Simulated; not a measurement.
# MgCdTe2: gaps of superlattices, part 2 of 3

Aim: follow the gap through superlattices (MgCdTe2).

PBEsol, HSE06 and G0W0, plane waves, PAW. Known limits of the many-body steps: not at the basis limit; no spin-orbit coupling; coarse k mesh.

So far. Step 3 (MgCdTe2, (CdTe)1(MgTe)1 along [001]: G0W0): The gap on the mesh goes from 1.42 eV to 2.34 eV, a correction of +0.92 eV. Between the two edge states, bare exchange in place of the xc potential would open the gap by 5.99 eV, and correlation takes back 5.07 eV. Step 4 (MgCdTe2, (CdTe)1(MgTe)1 along [001]: HSE06): The gap stands +0.97 eV against PBEsol.

The structure was built from a prototype and need not be the compound's stable phase.

**5. MgCdTe2, (CdTe)1(MgTe)1 along [001]: PBEsol+SOC**

The many-body steps leave out spin-orbit coupling, so its effect is taken from a two-component run, with twice the bands.

This step: DFT, PBEsol with spin-orbit coupling, plane waves, PAW; PAW set soft_1.

Contents of input.yaml:

```yaml
crystal:
  lattice:
    - [4.5763723604, 0.0, 0.0]
    - [0.0, 4.5763129281, 0.0]
    - [0.0, 0.0, 6.4455745465]
  atoms:
    - { symbol: Cd, position: [0.0, 0.0, 0.1247966976] }
    - { symbol: Te, position: [0.5, 0.0, 0.378355293] }
    - { symbol: Mg, position: [0.5, 0.5, 0.6248127342] }
    - { symbol: Te, position: [0.0, 0.5, 0.8712558523] }
kpoints:
  mp_grid: { grid: [6, 6, 4] }
  band_path:
    path:
      - [0.0, 0.0, 0.0]
      - [0.5, 0.0, 0.0]
      - [0.5, 0.5, 0.0]
      - [0.0, 0.5, 0.0]
      - [0.0, 0.0, 0.5]
      - [0.5, 0.0, 0.5]
      - [0.5, 0.5, 0.5]
      - [0.0, 0.5, 0.5]
    npoints: 1
hamiltonian:
  xc: pbesol
  pseudopotentials: { kind: paw_fr, paw: { folder: soft_1 }, xc_functional: pbe }
scf:
  occupations: { method: fixed }
  n_extra_bands: 10
magnetization:
  noncollinear: true
  spin_orbit: true
output:
  eigenvalues: true
```

Launch:

```console
$ dft run input.yaml --threads 4 --pin off --max-ram 17510MiB --backend cpu --events-out ev --progress --plain --runs-dir out
```

Numbers of over 12 decimals in the logs are rounded to 6 here.

What it wrote:

```text
[...]
non-collinear run that drives no moment, with spin-orbit: no starting moment large enough to seed its density (crystal.atoms[].spin), no starting occupations that ask for one, no magnetisation constraint and no magnetic field, so the semilocal B_xc is pinned to zero
Crystal: 4 atoms, lattice volume = 134.989 Å³
Basis set: ecut = 420 eV, 2661 PW (Γ)
Bands: 72, of which v1, the nominal top of the filled ones, is band 62 counted from 1 (61 counted from 0)
Symmetry: 4 space group operations + 4 with time reversal
[...]
k-points: 48 of 144 (time reversal used)
Projection manifold: j_resolved (fully-relativistic pseudo-atomic orbitals)
[...]
SCF converged after 9 iterations
Magnetization: |M| = 0.0000 μB,  M = (+0.0000, +0.0000, +0.0000) μB
Absolute magnetization: 0.0000 μB (∫|m|)
  site 0: m = (+0.0000, +0.0000, +0.0000) μB, |m| = 0.0000 μB  (R = 1.16 Å)
  site 1: m = (+0.0000, +0.0000, +0.0000) μB, |m| = 0.0000 μB  (R = 1.15 Å)
  site 2: m = (+0.0000, +0.0000, +0.0000) μB, |m| = 0.0000 μB  (R = 1.15 Å)
  site 3: m = (+0.0000, +0.0000, +0.0000) μB, |m| = 0.0000 μB  (R = 1.15 Å)
Free energy (F): -23909.758801 eV
[...]
Internal energy: -23909.758801 eV  (E = F + TS)
E sigma→0 (E₀):  -23909.758801 eV
Fermi energy:    6.066387 eV
[...]
--- Band table (eV; the first three rows and the last of 48) ---
  k-point 0: bands = [... 58 lower, 6.0386, 6.0386, 6.0664, 6.0664, 7.2247, 7.2247, 8.4576, 8.4576, ... 6 higher]
  k-point 1: bands = [... 58 lower, 5.3889, 5.3889, 5.7496, 5.7496, 8.1896, 8.1896, 8.7961, 8.7961, ... 6 higher]
  k-point 2: bands = [... 58 lower, 5.0479, 5.0479, 5.2655, 5.2655, 8.9595, 8.9595, 9.3039, 9.3039, ... 6 higher]
  k-point 47: bands = [... 58 lower, 3.9743, 3.9743, 4.0434, 4.0434, 10.1813, 10.1813, 10.3300, 10.3300, ... 6 higher]
```

It took 43 s on 4 threads of Arm Neoverse V1, shared host; peak memory 1.3 GiB; 2.8 min of CPU time.

This step gave:

```yaml
gap: 1.158 eV
valence_top_at: Γ
conduction_bottom_at: Γ
least_direct_gap: 1.158 eV
```

The gap stands −0.27 eV against PBEsol.

**6. MgCdTe2, (CdTe)2(MgTe)2 along [001]: PBEsol**

This step: DFT, PBEsol, plane waves, PAW; PAW set soft_1.

Contents of input.yaml:

```yaml
crystal:
  lattice:
    - [4.5779515714, 0.0, 0.0]
    - [0.0, 4.5780161536, 0.0]
    - [0.0, 0.0, 12.8878503841]
  atoms:
    - { symbol: Cd, position: [0.0, 0.0, 0.0610338182] }
    - { symbol: Te, position: [0.5, 0.0, 0.1872091959] }
    - { symbol: Cd, position: [0.5, 0.5, 0.3133759129] }
    - { symbol: Te, position: [0.0, 0.5, 0.4400467157] }
    - { symbol: Mg, position: [0.0, 0.0, 0.5633272105] }
    - { symbol: Te, position: [0.5, 0.0, 0.6872097008] }
    - { symbol: Mg, position: [0.5, 0.5, 0.8110868444] }
    - { symbol: Te, position: [0.0, 0.5, 0.9343723334] }
kpoints:
  mp_grid: { grid: [6, 6, 2] }
  band_path:
    path:
      - [[0.0, 0.0, 0.0], [0.5, 0.0, 0.0], [0.5, 0.5, 0.0], [0.0, 0.5, 0.0], [0.0, 0.0, 0.0], [0.0, 0.0, 0.5], [0.5, 0.0, 0.5], [0.5, 0.5, 0.5], [0.0, 0.5, 0.5], [0.0, 0.0, 0.5]]
      - [[0.5, 0.0, 0.0], [0.5, 0.0, 0.5]]
      - [[0.0, 0.5, 0.0], [0.0, 0.5, 0.5]]
      - [[0.5, 0.5, 0.0], [0.5, 0.5, 0.5]]
    npoints: 10
hamiltonian:
  xc: pbesol
  pseudopotentials: { kind: paw, paw: { folder: soft_1 }, xc_functional: pbe }
scf:
  occupations: { method: fermi_dirac, width: 0.02 }
  n_extra_bands: 6
output:
  eigenvalues: true
  write_density: true
  write_potential: true
  elf: true
  volumetric_format: npy
```

What it wrote:

```text
[...]
Crystal: 8 atoms, lattice volume = 270.103 Å³
Basis set: ecut = 420 eV, 5323 PW (Γ)
Bands: 68, of which v1, the nominal top of the filled ones, is band 62 counted from 1 (61 counted from 0)
Symmetry: 4 space group operations
[...]
k-points: 32 of 72
[...]
--- Band table (eV; the first three rows and the last of 32) ---
  k-point 0: bands = [... 58 lower, 4.9024, 5.8011, 5.8352, 5.8354, 7.2196, 8.3924, 8.7305, 9.3117, ... 2 higher]
  k-point 1: bands = [... 58 lower, 5.2961, 5.2962, 5.6802, 5.6804, 8.0612, 8.5000, 8.5862, 8.7775, ... 2 higher]
  k-point 2: bands = [... 58 lower, 4.9709, 5.0142, 5.5171, 5.7805, 8.0660, 8.6683, 9.1183, 9.3177, ... 2 higher]
  k-point 31: bands = [... 58 lower, 4.0316, 4.0762, 4.1085, 4.1415, 8.8373, 9.0960, 9.1009, 9.1899, ... 2 higher]
[key lines of the parts left out:]
SCF converged after 9 iterations
Free energy (F): -47803.582399 eV
Fermi energy:    6.536343 eV
```

Elapsed: 48 s, on 4 threads; peak memory 1.6 GiB; 3.1 min of CPU time.

Numbers from this step:

```yaml
gap: 1.384 eV
valence_top_at: Γ
conduction_bottom_at: Γ
least_direct_gap: 1.384 eV
```

The gap is direct, at Γ.

The electronic bands at the labelled points (eV, zero at the top of the highest nominally filled band):

| point | band 59 | band 60 | band 61 | band 62 | band 63 | band 64 | band 65 | band 66 |
| --- | --- | --- | --- | --- | --- | --- | --- | --- |
| Γ | -0.93 | -0.03 | 0.00 | 0.00 | 1.38 | 2.56 | 2.90 | 3.48 |
| halfway | -0.86 | -0.79 | -0.62 | -0.13 | 2.57 | 2.91 | 3.20 | 3.41 |
| X | -0.64 | -0.62 | -0.57 | -0.52 | 2.29 | 2.33 | 3.74 | 3.74 |
| halfway | -1.41 | -1.40 | -1.07 | -1.06 | 3.39 | 3.39 | 3.49 | 3.53 |
| S | -1.57 | -1.57 | -1.57 | -1.57 | 2.52 | 2.57 | 2.94 | 2.94 |
| halfway | -1.41 | -1.40 | -1.07 | -1.06 | 3.39 | 3.39 | 3.49 | 3.53 |
| Y | -0.64 | -0.62 | -0.57 | -0.52 | 2.29 | 2.33 | 3.74 | 3.74 |
| halfway | -0.86 | -0.79 | -0.62 | -0.13 | 2.57 | 2.91 | 3.20 | 3.41 |
| Γ | -0.93 | -0.03 | 0.00 | 0.00 | 1.38 | 2.56 | 2.90 | 3.48 |
| halfway | -0.70 | -0.37 | -0.06 | -0.06 | 1.75 | 2.61 | 2.90 | 3.14 |
| Z | -0.54 | -0.54 | -0.16 | -0.15 | 2.23 | 2.66 | 2.75 | 2.94 |
| halfway | -0.54 | -0.41 | -0.32 | -0.21 | 2.27 | 2.77 | 3.25 | 3.32 |
| U | -0.84 | -0.78 | -0.57 | -0.52 | 2.66 | 2.71 | 3.42 | 3.44 |
| halfway | -1.19 | -1.17 | -1.13 | -1.13 | 2.97 | 3.05 | 3.40 | 3.48 |
| R | -1.80 | -1.76 | -1.73 | -1.69 | 3.00 | 3.26 | 3.27 | 3.35 |
| halfway | -1.19 | -1.17 | -1.13 | -1.13 | 2.97 | 3.05 | 3.40 | 3.48 |
| T | -0.84 | -0.78 | -0.57 | -0.52 | 2.66 | 2.72 | 3.42 | 3.44 |
| halfway | -0.54 | -0.41 | -0.32 | -0.21 | 2.27 | 2.77 | 3.25 | 3.32 |
| Z | -0.54 | -0.54 | -0.16 | -0.15 | 2.23 | 2.66 | 2.75 | 2.94 |
| jump to X | -0.64 | -0.62 | -0.57 | -0.52 | 2.29 | 2.33 | 3.74 | 3.74 |
| halfway | -0.80 | -0.78 | -0.57 | -0.52 | 2.45 | 2.49 | 3.62 | 3.62 |
| U | -0.84 | -0.78 | -0.57 | -0.52 | 2.66 | 2.71 | 3.42 | 3.44 |
| jump to Y | -0.64 | -0.62 | -0.57 | -0.52 | 2.29 | 2.33 | 3.74 | 3.74 |
| halfway | -0.80 | -0.78 | -0.57 | -0.52 | 2.45 | 2.49 | 3.62 | 3.62 |
| T | -0.84 | -0.78 | -0.57 | -0.52 | 2.66 | 2.72 | 3.42 | 3.44 |
| jump to S | -1.57 | -1.57 | -1.57 | -1.57 | 2.52 | 2.57 | 2.94 | 2.94 |

Symmetry: P-4m2, No. 115, tetragonal system. The conventional cell has a = 4.578 Å, b = 4.578 Å, c = 12.888 Å, α = 90.00°, β = 90.00°, γ = 90.00°. Nearest to Cd lie 4 Te at 2.81 Å. Nearest to Te lie 4 Cd at 2.81 Å. Nearest to Te lie 2 Mg at 2.79 Å and 2 Cd at 2.81 Å. Nearest to Mg lie 4 Te at 2.79 Å. Nearest to Te lie 4 Mg at 2.79 Å. It derives from CdTe. Farther neighbours and most contacts between anions are not listed.

The structure was relaxed with PBEsol.

**7. MgCdTe2, (CdTe)2(MgTe)2 along [001]: HSE06**

This step: DFT, HSE06, plane waves, PAW; PAW set soft_1.

Contents of input.yaml:

```yaml
crystal:
  lattice:
    - [4.5779515714, 0.0, 0.0]
    - [0.0, 4.5780161536, 0.0]
    - [0.0, 0.0, 12.8878503841]
  atoms:
    - { symbol: Cd, position: [0.0, 0.0, 0.0610338182] }
    - { symbol: Te, position: [0.5, 0.0, 0.1872091959] }
    - { symbol: Cd, position: [0.5, 0.5, 0.3133759129] }
    - { symbol: Te, position: [0.0, 0.5, 0.4400467157] }
    - { symbol: Mg, position: [0.0, 0.0, 0.5633272105] }
    - { symbol: Te, position: [0.5, 0.0, 0.6872097008] }
    - { symbol: Mg, position: [0.5, 0.5, 0.8110868444] }
    - { symbol: Te, position: [0.0, 0.5, 0.9343723334] }
kpoints:
  mp_grid: { grid: [4, 4, 2] }
  band_path:
    path:
      - [0.0, 0.0, 0.0]
      - [0.5, 0.0, 0.0]
      - [0.5, 0.5, 0.0]
      - [0.0, 0.5, 0.0]
      - [0.0, 0.0, 0.5]
      - [0.5, 0.0, 0.5]
      - [0.5, 0.5, 0.5]
      - [0.0, 0.5, 0.5]
    npoints: 1
hamiltonian:
  xc: hse06
  pseudopotentials: { kind: paw, paw: { folder: soft_1 } }
scf:
  occupations: { method: fixed }
  n_extra_bands: 6
output:
  eigenvalues: true
```

What it wrote:

```text
[...]
Crystal: 8 atoms, lattice volume = 270.103 Å³
Basis set: ecut = 420 eV, 5323 PW (Γ)
Bands: 68, of which v1, the nominal top of the filled ones, is band 62 counted from 1 (61 counted from 0)
Symmetry: 4 space group operations
[...]
k-points: 18 of 32
[...]
SCF iter   1: F=—  HF=-48282.047593 eV  |F-HF|=—  |Δ(HF+E_count)|=         —  Δρ=2.55e-2  dr2=2.21e0  ethr=1.00e-1  ⟨swp⟩=7.3  Hψ=3359  notcnv=0
[...]
E sigma→0 (E₀):  -48308.680120 eV
Fermi energy:    5.450488 eV
[...]
--- Band table (eV; the first three rows and the last of 18) ---
  k-point 0: bands = [... 58 lower, 4.4574, 5.4203, 5.4504, 5.4505, 7.8051, 8.8138, 9.2118, 9.7876, ... 2 higher]
  k-point 1: bands = [... 58 lower, 4.8754, 4.8756, 5.2910, 5.2911, 8.5980, 8.9546, 9.1043, 9.2123, ... 2 higher]
  k-point 2: bands = [... 58 lower, 4.5575, 4.6083, 4.8080, 5.3104, 8.9680, 9.2612, 9.5196, 9.7755, ... 2 higher]
  k-point 17: bands = [... 58 lower, 3.5572, 3.5890, 3.6205, 3.6412, 9.2847, 9.5373, 9.5389, 9.7124, ... 2 higher]
[key lines of the parts left out:]
Free energy (F): -48308.680120 eV
```

Elapsed: 4 min, on 4 threads; peak memory 7 GiB.

This step gave:

| Item | Value |
| --- | --- |
| gap | 2.355 eV |
| valence top at | Γ |
| conduction bottom at | Γ |
| least direct gap | 2.355 eV |

The gap stands +0.97 eV against PBEsol.

**8. MgCdTe2, (CdTe)2(MgTe)2 along [001]: PBEsol+SOC**

This step: DFT, PBEsol with spin-orbit coupling, plane waves, PAW; PAW set soft_1.

input.yaml: that of step 7 with these lines changed.

```diff
@@ -15,3 +15,3 @@
 kpoints:
-  mp_grid: { grid: [4, 4, 2] }
+  mp_grid: { grid: [6, 6, 2] }
   band_path:
@@ -28,7 +28,10 @@
 hamiltonian:
-  xc: hse06
-  pseudopotentials: { kind: paw, paw: { folder: soft_1 } }
+  xc: pbesol
+  pseudopotentials: { kind: paw_fr, paw: { folder: soft_1 }, xc_functional: pbe }
 scf:
   occupations: { method: fixed }
-  n_extra_bands: 6
+  n_extra_bands: 12
+magnetization:
+  noncollinear: true
+  spin_orbit: true
 output:
```

What it wrote:

```text
[...]
Crystal: 8 atoms, lattice volume = 270.103 Å³
Basis set: ecut = 420 eV, 5323 PW (Γ)
Bands: 136, of which v1, the nominal top of the filled ones, is band 124 counted from 1 (123 counted from 0)
Symmetry: 4 space group operations + 4 with time reversal
[...]
k-points: 32 of 72
[...]
k-point 0: bands = [... 120 lower, 6.0830, 6.0830, 6.1032, 6.1032, 7.2266, 7.2266, 8.3904, 8.3904, ... 8 higher]
  k-point 1: bands = [... 120 lower, 5.6241, 5.6241, 5.9209, 5.9209, 8.0783, 8.0783, 8.5015, 8.5015, ... 8 higher]
  k-point 2: bands = [... 120 lower, 5.4447, 5.5004, 5.9395, 5.9399, 8.0686, 8.0894, 8.6636, 8.6676, ... 8 higher]
  k-point 31: bands = [... 120 lower, 4.2116, 4.2116, 4.2739, 4.2739, 8.8265, 8.8265, 9.0512, 9.0512, ... 8 higher]
[key lines of the parts left out:]
SCF converged after 9 iterations
Magnetization: |M| = 0.0000 μB,  M = (+0.0000, +0.0000, +0.0000) μB
Free energy (F): -47819.527318 eV
Fermi energy:    6.103220 eV
```

The job ended after 3.5 min (4 threads; peak memory 3.5 GiB; 14 min of CPU time).

Numbers from this step:

- gap: 1.123 eV
- valence top at: Γ
- conduction bottom at: Γ
- least direct gap: 1.123 eV

The gap stands −0.26 eV against PBEsol.

**9. MgCdTe2, (CdTe)3(MgTe)3 along [001]: PBEsol**

This step: DFT, PBEsol, plane waves, PAW; PAW set soft_1.

Contents of input.yaml:

```yaml
crystal:
  lattice:
    - [4.5774443547, 0.0, 0.0]
    - [0.0, 4.5779744815, 0.0]
    - [0.0, 0.0, 19.337449817]
  atoms:
    - { symbol: Cd, position: [0.0, 0.0, 0.0397640792] }
    - { symbol: Te, position: [0.5, 0.0, 0.1239126213] }
    - { symbol: Cd, position: [0.5, 0.5, 0.2080040862] }
    - { symbol: Te, position: [0.0, 0.5, 0.2921085667] }
    - { symbol: Cd, position: [0.0, 0.0, 0.3762447906] }
    - { symbol: Te, position: [0.5, 0.0, 0.4606820912] }
    - { symbol: Mg, position: [0.5, 0.5, 0.5428208626] }
    - { symbol: Te, position: [0.0, 0.5, 0.6253953693] }
    - { symbol: Mg, position: [0.0, 0.0, 0.7080081048] }
    - { symbol: Te, position: [0.5, 0.0, 0.790629329] }
    - { symbol: Mg, position: [0.5, 0.5, 0.8731928116] }
    - { symbol: Te, position: [0.0, 0.5, 0.9553401737] }
kpoints:
  mp_grid: { grid: [6, 6, 2] }
  band_path:
    path:
      - [[0.0, 0.0, 0.0], [0.5, 0.0, 0.0], [0.5, 0.5, 0.0], [0.0, 0.5, 0.0], [0.0, 0.0, 0.0], [0.0, 0.0, 0.5], [0.5, 0.0, 0.5], [0.5, 0.5, 0.5], [0.0, 0.5, 0.5], [0.0, 0.0, 0.5]]
      - [[0.5, 0.0, 0.0], [0.5, 0.0, 0.5]]
      - [[0.0, 0.5, 0.0], [0.0, 0.5, 0.5]]
      - [[0.5, 0.5, 0.0], [0.5, 0.5, 0.5]]
    npoints: 10
hamiltonian:
  xc: pbesol
  pseudopotentials: { kind: paw, paw: { folder: soft_1 }, xc_functional: pbe }
scf:
  occupations: { method: fermi_dirac, width: 0.02 }
  n_extra_bands: 8
output:
  eigenvalues: true
  write_density: true
  write_potential: true
  elf: true
  volumetric_format: npy
```

What it wrote:

```text
[...]
Crystal: 12 atoms, lattice volume = 405.224 Å³
Basis set: ecut = 420 eV, 7945 PW (Γ)
Bands: 101, of which v1, the nominal top of the filled ones, is band 93 counted from 1 (92 counted from 0)
Symmetry: 4 space group operations
[...]
k-points: 32 of 72
[...]
--- Band table (eV; the first three rows and the last of 32) ---
  k-point 0: bands = [... 89 lower, 5.3174, 5.8175, 5.8915, 5.8921, 7.1942, 8.3504, 8.6548, 8.7130, ... 4 higher]
  k-point 1: bands = [... 89 lower, 5.4750, 5.4756, 5.8564, 5.8571, 7.5754, 8.1291, 8.3830, 8.6546, ... 4 higher]
  k-point 2: bands = [... 89 lower, 5.3391, 5.4463, 5.6014, 5.8375, 7.9879, 8.5631, 8.6802, 8.8912, ... 4 higher]
  k-point 31: bands = [... 89 lower, 4.1540, 4.1586, 4.1928, 4.1928, 8.5799, 8.5799, 8.8369, 8.8369, ... 4 higher]
[key lines of the parts left out:]
SCF converged after 10 iterations
Free energy (F): -71705.380630 eV
Fermi energy:    6.552987 eV
```

Run time: 2.3 min. Hardware: 4 threads; peak memory 3.1 GiB; 9.1 min of CPU time.

Numbers from this step:

```yaml
gap: 1.302 eV
valence_top_at: Γ
conduction_bottom_at: Γ
least_direct_gap: 1.302 eV
```

The gap is direct, at Γ.

The electronic bands at the labelled points (eV, zero at the top of the highest nominally filled band):

| point | band 90 | band 91 | band 92 | band 93 | band 94 | band 95 | band 96 | band 97 |
| --- | --- | --- | --- | --- | --- | --- | --- | --- |
| Γ | -0.57 | -0.07 | 0.00 | 0.00 | 1.30 | 2.46 | 2.76 | 2.82 |
| halfway | -0.54 | -0.47 | -0.42 | -0.13 | 2.30 | 2.48 | 2.93 | 3.14 |
| X | -0.84 | -0.63 | -0.57 | -0.57 | 2.30 | 2.48 | 2.66 | 3.07 |
| halfway | -1.20 | -1.17 | -1.15 | -1.12 | 3.01 | 3.18 | 3.26 | 3.39 |
| S | -1.63 | -1.63 | -1.63 | -1.63 | 2.48 | 2.48 | 2.73 | 3.09 |
| halfway | -1.20 | -1.17 | -1.15 | -1.12 | 3.01 | 3.19 | 3.26 | 3.39 |
| Y | -0.84 | -0.63 | -0.57 | -0.57 | 2.30 | 2.48 | 2.66 | 3.07 |
| halfway | -0.54 | -0.47 | -0.42 | -0.13 | 2.30 | 2.48 | 2.93 | 3.14 |
| Γ | -0.57 | -0.07 | 0.00 | 0.00 | 1.30 | 2.46 | 2.76 | 2.82 |
| halfway | -0.48 | -0.23 | -0.02 | -0.02 | 1.47 | 2.45 | 2.52 | 2.80 |
| Z | -0.42 | -0.42 | -0.04 | -0.04 | 1.68 | 2.24 | 2.49 | 2.76 |
| halfway | -0.53 | -0.46 | -0.42 | -0.15 | 2.26 | 2.58 | 3.00 | 3.08 |
| U | -0.66 | -0.63 | -0.57 | -0.57 | 2.11 | 2.36 | 2.96 | 3.32 |
| halfway | -1.30 | -1.28 | -1.13 | -1.12 | 2.96 | 3.09 | 3.12 | 3.36 |
| R | -1.74 | -1.73 | -1.70 | -1.70 | 2.69 | 2.69 | 2.94 | 2.94 |
| halfway | -1.30 | -1.28 | -1.13 | -1.12 | 2.96 | 3.09 | 3.12 | 3.36 |
| T | -0.66 | -0.63 | -0.57 | -0.57 | 2.11 | 2.36 | 2.96 | 3.32 |
| halfway | -0.53 | -0.46 | -0.42 | -0.15 | 2.26 | 2.58 | 3.00 | 3.08 |
| Z | -0.42 | -0.42 | -0.04 | -0.04 | 1.68 | 2.24 | 2.49 | 2.76 |
| jump to X | -0.84 | -0.63 | -0.57 | -0.57 | 2.30 | 2.48 | 2.66 | 3.07 |
| halfway | -0.74 | -0.63 | -0.57 | -0.57 | 2.19 | 2.41 | 2.82 | 3.19 |
| U | -0.66 | -0.63 | -0.57 | -0.57 | 2.11 | 2.36 | 2.96 | 3.32 |
| jump to Y | -0.84 | -0.63 | -0.57 | -0.57 | 2.30 | 2.48 | 2.66 | 3.07 |
| halfway | -0.74 | -0.63 | -0.57 | -0.57 | 2.19 | 2.41 | 2.82 | 3.19 |
| T | -0.66 | -0.63 | -0.57 | -0.57 | 2.11 | 2.36 | 2.96 | 3.32 |
| jump to S | -1.63 | -1.63 | -1.63 | -1.63 | 2.48 | 2.48 | 2.73 | 3.09 |

The cell holds 12 atoms: 3 Cd, 6 Te and 3 Mg. Its edges and angles: a = 4.577 Å, b = 4.578 Å, c = 19.337 Å, α = 90.0°, β = 90.0°, γ = 90.0°. It derives from CdTe. Regions: CdTe, 6 atoms (3 Cd and 3 Te); MgTe, 6 atoms (3 Mg and 3 Te). The structure's axis is c.

The structure was relaxed with PBEsol.

[end of part 2 of 3]

[Paths, hosts, dates, memory and timing lines, banners, echoed tables and standing remarks are left out of the program output.]

[Logs are printed without paths, hosts, clocks, repeated set-up lines and the standing remarks that a program may print on its own settings, such as how far it seeks lower states.]

[Runs of the session that timed out or met a known fault of the program may be left out.]

[Cells called generated may have been cut or substituted from an entry of the Crystallography Open Database or the Materials Project.]

[Hosts, paths, dates, database ids (printed as entryN), source tags and the programs' standing remarks are cut or masked in the printed files.]
